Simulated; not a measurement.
# Simulated STM of Ti2CF2 MXene, 3 layers, AA, part 2 of 3

What would an STM show on Ti2CF2 MXene, 3 layers, AA at several biases?

Plane-wave DFT, PBE-D4, built-in PAW (the session's first sound run).

So far. Step 2 (Relaxing the slab): The lattice constant a goes from 3.100 to 3.039 Å.

### Step 3. Images and spectra

This step: plane-wave DFT, PBE-D4, built-in PAW; Tersoff-Hamann images.

In the Tersoff-Hamann model the current follows the density of the states between the Fermi level and the bias, at the tip's place. That density is a faint tail, so the mesh is dense, empty bands are added and converged tightly, and narrow windows give the spectrum.

The cell differs from the one that the last finished run ended in (c 67.427 → 36.220 Å).

input.yaml

```yaml
crystal:
  lattice:
    - [3.0394014612, 0.0, 0.0]
    - [-1.5197007306, 2.6321988777, 0.0]
    - [0.0, 0.0, 36.2198617015]
  atoms:
    - { symbol: F, position: [0.3333333333, 0.6666666667, 0.2346778701] }
    - { symbol: Ti, position: [0.6666666667, 0.3333333333, 0.2693237473] }
    - { symbol: C, position: [0.0, 0.0, 0.3006591914] }
    - { symbol: Ti, position: [0.3333333333, 0.6666666667, 0.3319864868] }
    - { symbol: F, position: [0.6666666667, 0.3333333333, 0.3664849381] }
    - { symbol: F, position: [0.3333333333, 0.6666666667, 0.4341763859] }
    - { symbol: Ti, position: [0.6666666667, 0.3333333333, 0.4686739107] }
    - { symbol: C, position: [0.0, 0.0, 0.5] }
    - { symbol: Ti, position: [0.3333333333, 0.6666666667, 0.5313260893] }
    - { symbol: F, position: [0.6666666667, 0.3333333333, 0.5658236141] }
    - { symbol: F, position: [0.3333333333, 0.6666666667, 0.6335150619] }
    - { symbol: Ti, position: [0.6666666667, 0.3333333333, 0.6680135132] }
    - { symbol: C, position: [0.0, 0.0, 0.6993408086] }
    - { symbol: Ti, position: [0.3333333333, 0.6666666667, 0.7306762527] }
    - { symbol: F, position: [0.6666666667, 0.3333333333, 0.7653221299] }
kpoints:
  mp_grid: { grid: [24, 24, 1] }
hamiltonian:
  xc: pbe
  dispersion: d4
scf:
  occupations: { method: fermi_dirac, width: 0.05 }
  convergence: { dr2_threshold: 1.0e-09 }
  n_extra_bands: 24
efield:
  axis: 3
  dipole_correction: true
  ramp_position: 0.97
  ramp_width: 0.06
output:
  band_densities:
    - { e_range: [-0.8, 0] }
    - { e_range: [-2.0, 0] }
    - { e_range: [-3.0, 0] }
    - { e_range: [0, 0.8] }
    - { e_range: [0, 2.0] }
    - { e_range: [0, 3.0] }
    - { e_range: [-3.0, -2.8] }
    - { e_range: [-2.8, -2.6] }
    - { e_range: [-2.6, -2.4] }
    - { e_range: [-2.4, -2.2] }
    - { e_range: [-2.2, -2.0] }
    - { e_range: [-2.0, -1.8] }
    - { e_range: [-1.8, -1.6] }
    - { e_range: [-1.6, -1.4] }
    - { e_range: [-1.4, -1.2] }
    - { e_range: [-1.2, -1.0] }
    - { e_range: [-1.0, -0.8] }
    - { e_range: [-0.8, -0.6] }
    - { e_range: [-0.6, -0.4] }
    - { e_range: [-0.4, -0.2] }
    - { e_range: [-0.2, 0.0] }
    - { e_range: [0.0, 0.2] }
    - { e_range: [0.2, 0.4] }
    - { e_range: [0.4, 0.6] }
    - { e_range: [0.6, 0.8] }
    - { e_range: [0.8, 1.0] }
    - { e_range: [1.0, 1.2] }
    - { e_range: [1.2, 1.4] }
    - { e_range: [1.4, 1.6] }
    - { e_range: [1.6, 1.8] }
    - { e_range: [1.8, 2.0] }
    - { e_range: [2.0, 2.2] }
    - { e_range: [2.2, 2.4] }
    - { e_range: [2.4, 2.6] }
    - { e_range: [2.6, 2.8] }
    - { e_range: [2.8, 3.0] }
  band_residual_tolerance: 0.0001
  dos: { projected: true, e_range: [-5, 4] }
  write_potential: true
  write_density: true
  volumetric_format: npy
basis:
  ecutwfc: "600 eV"
```

Run with:

```
> dft run input.yaml --threads 4 --pin off --max-ram 6144MiB --backend cpu --events-out ev --progress --plain --runs-dir out
```

Numbers of over 12 decimals in the logs are rounded to 6 here.

What it wrote:

```text
[...]
Crystal: 15 atoms, lattice volume = 289.770 Å³
Basis set: ecut = 600 eV, 9529 PW (Γ)
Bands: 87, of which v1, the nominal top of the filled ones, is band 63 counted from 1 (62 counted from 0)
Symmetry: 6 space group operations
k-points: 61 of 576 (time reversal used)
[...]
SCF iter   1: F=—  HF=-20619.913682 eV  |F-HF|=—  |Δ(HF+E_count)|=         —  Δρ=4.56e-3  dr2=6.62e-1  ethr=1.77e-3  p=0.000 e·Å  D=2.53e-13 V/Å  ΔV_dip=-0.00 eV  dr2_dipole=8.20e-8  V_vac-E_F(+/−)=4.98/4.98 eV  ⟨swp⟩=7.3  Hψ=22476  notcnv=0  defer=99
efield: sawtooth ramp at fractional position 0.9700 (set: `efield.ramp_position`, or a place that a band, a saddle search or an elastic batch's reference lends), width 0.0600; the density the first Hamiltonian is built on has a dipole p = 0.000 e·Å; the dipole correction subtracts the counter field D = 2.53e-13 V/Å, which shifts the + side's vacuum level by -0.00 eV against the − side's; the planar-averaged density in the ramp window peaks in size at 8.0e-5 e/Å³
[...]
SCF iter   2: F=—  HF=-20619.905664 eV  |F-HF|=—  |Δ(HF+E_count)|=   8.02e-3  Δρ=2.09e-3  dr2=1.52e-2  ethr=5.25e-4  p=-0.000 e·Å  D=-1.81e-5 V/Å  ΔV_dip=0.00 eV  dr2_dipole=5.81e-8  V_vac-E_F(+/−)=4.72/4.72 eV  ⟨swp⟩=2.0  Hψ=6838  notcnv=0  defer=678
[...]
SCF iter  10: F=-20619.902340 eV  HF=-20619.902340 eV  |F-HF|=1.82e-11  |Δ(HF+E_count)|=  3.09e-10  Δρ=2.14e-7  dr2=1.49e-10  ethr=1.00e-12  p=0.000 e·Å  D=1.10e-8 V/Å  ΔV_dip=-0.00 eV  dr2_dipole=2.13e-13  V_vac-E_F(+/−)=4.80/4.80 eV  ⟨swp⟩=13.1  Hψ=20216  notcnv=0
SCF 1 converged in 10 iterations: F = -20619.902340 eV  dr2 = 1.49e-10
[...]
NSCF: frozen V_eff on 52 k-points
efield: sawtooth ramp at fractional position 0.9700 (kept from the solve that this one continues, or follows in the run), width 0.0600; the density the first Hamiltonian is built on has a dipole p = 0.000 e·Å; the dipole correction subtracts the counter field D = 1.10e-8 V/Å, which shifts the + side's vacuum level by -0.00 eV against the − side's; the planar-averaged density in the ramp window peaks in size at 1.2e-6 e/Å³
[...]
SCF converged after 10 iterations
Free energy (F): -20619.902340 eV
[...]
Internal energy: -20619.853348 eV  (E = F + TS)
E sigma→0 (E₀):  -20619.877844 eV
Entropy (-TS):   -0.048992 eV (-3.266 meV/atom)
Fermi energy:    4.752571 eV
Dipole field:    D = -0.000001 V/Å  (p = -0.000001 e·Å, saw-weighted, corrected)
Work function:   Φ+ = 4.8033 eV   Φ− = 4.8033 eV
Levels:          The Fermi level and band energies are counted from a zero that moves with the ramp; work functions are not
[...]
--- Band table (eV; the first three rows and the last of 61) ---
  k-point 0: bands = [... 59 lower, 2.0832, 4.7009, 4.7009, 4.7036, 4.7036, 4.7051, 4.7051, 4.9693, ... 20 higher]
  k-point 1: bands = [... 59 lower, 2.0690, 4.6720, 4.6746, 4.6761, 4.7324, 4.7352, 4.7369, 4.9862, ... 20 higher]
  k-point 2: bands = [... 59 lower, 2.0303, 4.5737, 4.5748, 4.5751, 4.8241, 4.8271, 4.8292, 5.0520, ... 20 higher]
  k-point 60: bands = [... 59 lower, 1.2834, 5.1619, 5.1661, 5.1701, 5.7244, 5.7244, 5.7492, 5.7492, ... 20 higher]
--- Band densities, each state counted as filled ---
  window                                       electrons  max residual (eV)  cut levels
  e_range: [-0.8, 0]                            3.458333             4.2e-6           0
  e_range: [-2, 0]                              5.927083             4.2e-6           0
  e_range: [-3, 0]                              7.604167             4.2e-6           0
  e_range: [0, 0.8]                             4.072917             3.3e-5           0
  e_range: [0, 2]                              22.753472             3.5e-5           0
  e_range: [0, 3]                              36.291667             3.5e-5           0
  e_range: [-3, -2.8]                           1.218750             2.6e-6           0
  e_range: [-2.8, -2.6]                         0.458333             1.8e-6           0
  e_range: [-2.6, -2.4]                         0.000000                  -           0
  e_range: [-2.4, -2.2]                         0.000000                  -           0
  e_range: [-2.2, -2]                           0.000000                  -           0
  e_range: [-2, -1.8]                           0.010417             2.1e-6           0
  e_range: [-1.8, -1.6]                         0.395833             2.6e-6           0
  e_range: [-1.6, -1.4]                         0.458333             2.4e-6           0
  e_range: [-1.4, -1.2]                         0.541667             3.2e-6           0
  e_range: [-1.2, -1]                           0.583333             2.4e-6           0
  e_range: [-1, -0.8]                           0.479167             2.8e-6           0
  e_range: [-0.8, -0.6]                         0.875000             2.9e-6           0
  e_range: [-0.6, -0.4]                         0.645833             2.7e-6           0
  e_range: [-0.4, -0.2]                         1.125000             3.2e-6           0
  e_range: [-0.2, 0]                            0.812500             4.2e-6           0
  e_range: [0, 0.2]                             1.208333             1.7e-5           0
  e_range: [0.2, 0.4]                           0.989583             1.9e-5           0
  e_range: [0.4, 0.6]                           1.062500             3.2e-5           0
  e_range: [0.6, 0.8]                           0.812500             3.3e-5           0
  e_range: [0.8, 1]                             1.069444             3.3e-5           0
  e_range: [1, 1.2]                             0.930556             3.4e-5           0
  e_range: [1.2, 1.4]                           1.104167             3.2e-5           0
  e_range: [1.4, 1.6]                           4.125000             3.5e-5           0
  e_range: [1.6, 1.8]                           5.760417             3.5e-5           0
  e_range: [1.8, 2]                             5.690972             3.5e-5           0
  e_range: [2, 2.2]                             5.388889             3.5e-5           0
  e_range: [2.2, 2.4]                           4.815972             3.5e-5           0
  e_range: [2.4, 2.6]                           1.406250             1.3e-5           0
  e_range: [2.6, 2.8]                           1.052083             3.0e-6           0
  e_range: [2.8, 3]                             0.875000             3.0e-6           0
```

The job ended after 2.4 min (4 threads of Intel Xeon Platinum 8259CL at 2.50GHz (Skylake/Cascade Lake), shared host; peak memory 3.1 GiB; 9.3 min of CPU time).

Numbers from this step:

- energy at zero smearing: -20619.8778 eV
- work function, upper face: 4.803 eV
- dipole along the normal: -8.09e-7 e·Å
- decay constant at -0.8 V: 1.343 Å⁻¹
- decay constant at -2 V: 1.387 Å⁻¹
- decay constant at -3 V: 1.388 Å⁻¹
- decay constant at +0.8 V: 1.157 Å⁻¹
- decay constant at +2 V: 1.038 Å⁻¹
- decay constant at +3 V: 0.8669 Å⁻¹

Tip height over the top atom over a1 and a2. Constant current at the density 1.899e-06 e/Å^3, sample bias +2 V.

Ten even steps from '0' (4.495 Å) to '9' (4.514 Å):
```
0000001112222222111000000
0000001111222211110000000
0000001111111111100000000
0000001111111111000000000
0000001111111110000000000
1111111111111111111111111
1111111111111111111122221
2111111111111111122222222
2211111111111112233333333
3221111111111223334444433
3221111111112233445555443
3221111111122344566666544
3221111111223455677776554
3211111111234566788876654
3211101112334567899876543
2111001112345678999876543
2110001123346789999876433
1100001123456789998765432
1000001123456788887654321
0000001223456777776543221
0000001223456666665432210
0000001223445565544322100
0000001223344554433221000
0000001123334443332110000
0000001122333333221100000
```
Columns: a1 from 0 to 0.96; rows upwards: a2 from 0 to 0.96.

Tip height over the top atom over a1 and a2. Constant current at the density 1.528e-04 e/Å^3, sample bias +3 V.

Ten even steps from '0' (2.985 Å) to '9' (3.013 Å):
```
0001223455666665543221000
0011233455666655433211000
1112234555666555432211100
1222334555555554332221111
2233345555555554333222222
3334455555555554433333333
4445555555555555444433334
5555555555555555555555555
6555555555555555666666666
6666555555556666666666666
6666555555566667777777777
7666555555666777888888877
7665555555667788888888887
6655555555667888999998887
6555444555677889999998877
6544334456678899999998876
5433333456678899999988766
4332233456678899999887665
3222223456678899998876654
2211223356678899988766533
1111123356678888887665332
1001123356678888876653321
0000123356677887766533210
0000123456677777665432100
0001123456667766654321100
```
Columns: a1 from 0 to 0.96; rows upwards: a2 from 0 to 0.96.

Tip height over the top atom over a1 and a2. Constant current at the density 1.751e-08 e/Å^3, sample bias -0.8 V.

Ten even steps from '0' (4.461 Å) to '9' (4.538 Å):
```
5544444444444444444444455
5444443333333333334444455
5444333222222222333444555
5443322211111122233445555
4443221110001112234445555
4433211000000112334455555
4432210000000122344555555
4432110000001123445566655
4432100000001234456666665
4432100000012344567777765
5432100000123455677777765
5432110011234556788888765
5432111112345567888888765
5432211223455678899988765
4432222234456789999998765
4433223344567889999988765
4433333445678899999988765
4443344456778899999887765
4444444556778899998877655
4444445566778889888776655
5444555566778888887766555
5445555566777777777665555
5555555556666666666555555
5555555555555555555555555
5555544444455554444445555
```
Columns: a1 from 0 to 0.96; rows upwards: a2 from 0 to 0.96.

Tip height over the top atom over a1 and a2. Constant current at the density 1.523e-06 e/Å^3, sample bias -2 V.

Ten even steps from '_' (2.83 Å) to '@' (3.13 Å):
```
====================++++++++++====================
==================================================
========------------------------------============
======------::::::::::::::::::::------========++==
======----::::..............::::----======++++++++
++====--::::....________....::::--====++++++++++++
++====--::....__________....::--====++++********++
++====--::..____________..::--====++**************
++====--::..__________..::--====++****########****
++++==--::..________..::--==++++**##############**
++++==--::..______..::--==++++**####%%%%%%%%####**
**++==--::........::--==++****##%%%%%%%%%%%%%%##**
**++==--::......::--==++****##%%%%@@@@@@@@%%%%##**
++++==--::::::::--==++++**##%%%%@@@@@@@@@@%%%%##**
++====--::::::--====++**##%%%%@@@@@@@@@@@@%%%%##**
++====--------====++**##%%%%@@@@@@@@@@@@@@%%%%##**
++====------====++**####%%@@@@@@@@@@@@@@@@%%####**
++====----====++****##%%%%@@@@@@@@@@@@@@%%%%##****
++==========++++**####%%%%@@@@@@@@@@@@%%%%####**++
============++****####%%%%@@@@@@@@@@%%%%####****++
==========++++****####%%%%%%%%%%%%%%%%####****++++
==========++++****######%%%%%%%%%%######****++++==
========++++++******################******++++++==
==========++++++**********************++++++======
============++++++++++++****++++++++++++==========
```
Columns: a1 from 0 to 0.96; rows upwards: a2 from 0 to 0.96.

Density over a1 and a2. Constant height 4.5 Å over the top atom, sample bias -2 V.

Values in units of 1e-8 e/Å³, 12 rows by 16 columns, each cell a mean:
```
2.4 2.3 2.3 2.3 2.3 2.2 2.2 2.2 2.2 2.2 2.2 2.3 2.3 2.3 2.4 2.4
2.3 2.3 2.3 2.2 2.2 2.1 2.1 2.1 2.1 2.2 2.2 2.3 2.3 2.3 2.4 2.4
2.3 2.3 2.2 2.1 2.1 2.1 2.0 2.1 2.1 2.1 2.2 2.3 2.3 2.4 2.4 2.4
2.3 2.2 2.2 2.1 2.0 2.0 2.0 2.1 2.1 2.2 2.3 2.3 2.4 2.4 2.4 2.4
2.3 2.2 2.1 2.1 2.0 2.0 2.1 2.1 2.2 2.3 2.3 2.4 2.4 2.4 2.4 2.4
2.3 2.2 2.1 2.1 2.1 2.1 2.1 2.2 2.3 2.4 2.4 2.5 2.5 2.5 2.4 2.4
2.3 2.2 2.2 2.1 2.1 2.2 2.2 2.3 2.4 2.5 2.5 2.6 2.6 2.5 2.4 2.4
2.3 2.2 2.2 2.2 2.2 2.3 2.3 2.4 2.5 2.5 2.6 2.6 2.6 2.5 2.4 2.4
2.3 2.3 2.3 2.3 2.3 2.4 2.4 2.5 2.5 2.6 2.6 2.6 2.5 2.5 2.4 2.4
2.3 2.3 2.3 2.3 2.4 2.4 2.4 2.5 2.5 2.5 2.5 2.5 2.5 2.4 2.4 2.4
2.4 2.4 2.4 2.4 2.4 2.4 2.4 2.4 2.4 2.4 2.4 2.4 2.4 2.4 2.4 2.4
2.4 2.4 2.4 2.3 2.3 2.3 2.3 2.3 2.3 2.3 2.3 2.3 2.3 2.3 2.4 2.4
```
Columns: a1 from 0 to 0.96; rows upwards: a2 from 0 to 0.96.

Local density of states 4 A over the top atom against energy, zero at the Fermi level; values in e/(Å³ eV):

```csv
energy (eV),mean over the cell,over F (atom 15),over Ti (atom 14),over C (atom 13)
-2.90,1.5e-8,1.5e-8,1.5e-8,1.5e-8
-2.50,0,0,0,0
-2.10,0,0,0,0
-1.70,8.9e-9,1.3e-8,2.6e-9,1.1e-8
-1.30,2.6e-8,3.2e-8,1.8e-8,2.8e-8
-0.90,4.0e-8,4.7e-8,3.3e-8,4.0e-8
-0.50,9.3e-8,1.1e-7,8.3e-8,9.2e-8
-0.10,3.7e-8,4.6e-8,2.9e-8,3.5e-8
0.10,1.4e-7,1.7e-7,1.3e-7,1.4e-7
0.50,5.4e-7,5.9e-7,5.1e-7,5.2e-7
0.90,3.6e-7,4.2e-7,3.3e-7,3.2e-7
1.30,3.3e-7,4.0e-7,3.1e-7,2.9e-7
1.70,1.1e-5,1.1e-5,1.1e-5,1.1e-5
2.10,3.9e-6,4.1e-6,3.8e-6,3.8e-6
2.50,2.5e-5,2.5e-5,2.5e-5,2.5e-5
2.90,2.7e-5,2.7e-5,2.7e-5,2.7e-5
```

States from -3 to 0 eV. Planar mean of the window's density against height over the top atom:

```csv
height over the top atom (Å),planar mean of the window's density (e/Å³)
1.50,1.3e-4
1.75,6.2e-5
2.00,2.9e-5
2.25,1.4e-5
2.50,6.7e-6
2.75,3.2e-6
3.00,1.6e-6
3.25,7.8e-7
3.50,3.8e-7
3.75,1.9e-7
4.00,9.5e-8
4.25,4.8e-8
4.50,2.4e-8
4.75,1.2e-8
5.00,6.2e-9
5.25,3.1e-9
5.50,1.6e-9
5.75,8.3e-10
6.00,4.3e-10
6.25,2.2e-10
6.50,1.1e-10
6.75,5.9e-11
```

Projected DOS per atom over height of the atomic layer and energy from the Fermi level. Layers: F Ti C Ti F F Ti C Ti F F Ti C Ti F from below.

Ten even steps from '0' (0.00 states/eV) to '9' (4.46 states/eV), each cell a mean:
```
010100101001010
000000000000000
010100101001010
030300303003030
090900909009090
090900909009090
010100101001010
010100101001010
010100101001010
010100101001010
010100101001010
010100101001010
000000000000000
000000000000000
000000000000000
000000000000000
001000010000100
012100121001210
026200262002620
001000010000100
002000020000200
001000010000100
```
Columns: height of the atomic layer (Å) from 8.5 to 27.7 (not evenly spaced); rows upwards: energy from the Fermi level (eV) from -4.97 to 3.85.

Band density in the ca plane at fractional y = 0.333, with atoms of Ti and F within 0.2 Å of it.

Values in Å⁻³, 5 rows by 16 columns, each cell a mean:
```
0.10 0.03 0.02 0.01 0.01 0.00 0.01 0.10 0.04 0.02 0.01 0.01 0.00 0.00 0.08 0.05
0.24 0.04 0.01 0.03 0.03 0.00 0.02 0.23 0.07 0.01 0.02 0.04 0.00 0.01 0.20 0.10
0.11 0.03 0.02 0.01 0.01 0.00 0.01 0.10 0.04 0.02 0.01 0.01 0.00 0.00 0.09 0.05
0.02 0.02 0.03 0.02 0.00 0.00 0.00 0.02 0.02 0.03 0.02 0.00 0.00 0.00 0.02 0.02
0.02 0.02 0.03 0.02 0.00 0.00 0.00 0.02 0.02 0.03 0.02 0.00 0.00 0.00 0.01 0.02
```
Columns run along c (16.0 Å, from fractional 0.26 to 0.71 of the cell), rows up along a (3.0 Å). Atoms in or near the plane, at fractional coordinates: Ti at (0.27, 0.67), F at (0.37, 0.67), Ti at (0.47, 0.67), F at (0.57, 0.67), Ti at (0.67, 0.67).

Band density in the ca plane at fractional y = 0.333, with atoms of Ti and F within 0.2 Å of it.

Ten steps, logarithmic in the rise over the least value, from '0' (0.00 Å⁻³) to '9' (0.49 Å⁻³), each cell a mean:
```
77544444211110000135775444442111100000000000
99754443135521001257997544431455200000000000
99865442157631001368998654421576310000000000
88754443135420001247886544431354200000000000
66544454211100000135665444542111000000000000
44444455531000000013444444554310000000000000
34443346531000000012344433465310000000000000
45444455421000000013454444554210000000000000
```
Columns run along c (16.0 Å, from fractional 0.46 to 0.90 of the cell), rows up along a (3.0 Å). Atoms in or near the plane, at fractional coordinates: Ti at (0.47, 0.67), F at (0.57, 0.67), Ti at (0.67, 0.67), F at (0.77, 0.67).

Band density in the ca plane at fractional y = 0.333, with atoms of Ti and F within 0.2 Å of it.

Ten steps, logarithmic in the rise over the least value, from '0' (0.00 Å⁻³) to '9' (0.58 Å⁻³), each cell a mean:
```
00000000000000000000124676555442122100001357
00000000000000000000246897544431355200012479
00000000000000000000247998644320576310013589
00000000000000000000136897544431354200012478
00000000000000000000124665555542111000001246
00000000000000000000012445555555310000001134
00000000000000000000012344555565310000000123
00000000000000000000012455555554210000001134
```
Columns run along c (16.0 Å, from fractional 0.03 to 0.47 of the cell), rows up along a (3.0 Å). Atoms in or near the plane, at fractional coordinates: Ti at (0.27, 0.67), F at (0.37, 0.67), Ti at (0.47, 0.67).

By hand: a state at energy E under a flat barrier decays with κ = 0.512 √(barrier in eV) Å⁻¹. For the window at +0.8 V the mean barrier is 4.80 − (+0.40) = 4.40 eV, so κ = 1.08 Å⁻¹ for states at the zone centre; the fit gives 1.16 Å⁻¹. It is larger, as for states with momentum along the surface, which decay faster.

Over the biases and setpoints the corrugation runs from 0.012 to 0.29 Å.

(Continued in part 3 of 3.)

[Logs are printed without paths, hosts, clocks, repeated set-up lines and the standing remarks that a program may print on its own settings, such as how far it seeks lower states.]

[Hosts, paths, dates, database ids (printed as entryN), source tags and the programs' standing remarks are cut or masked in the printed files.]
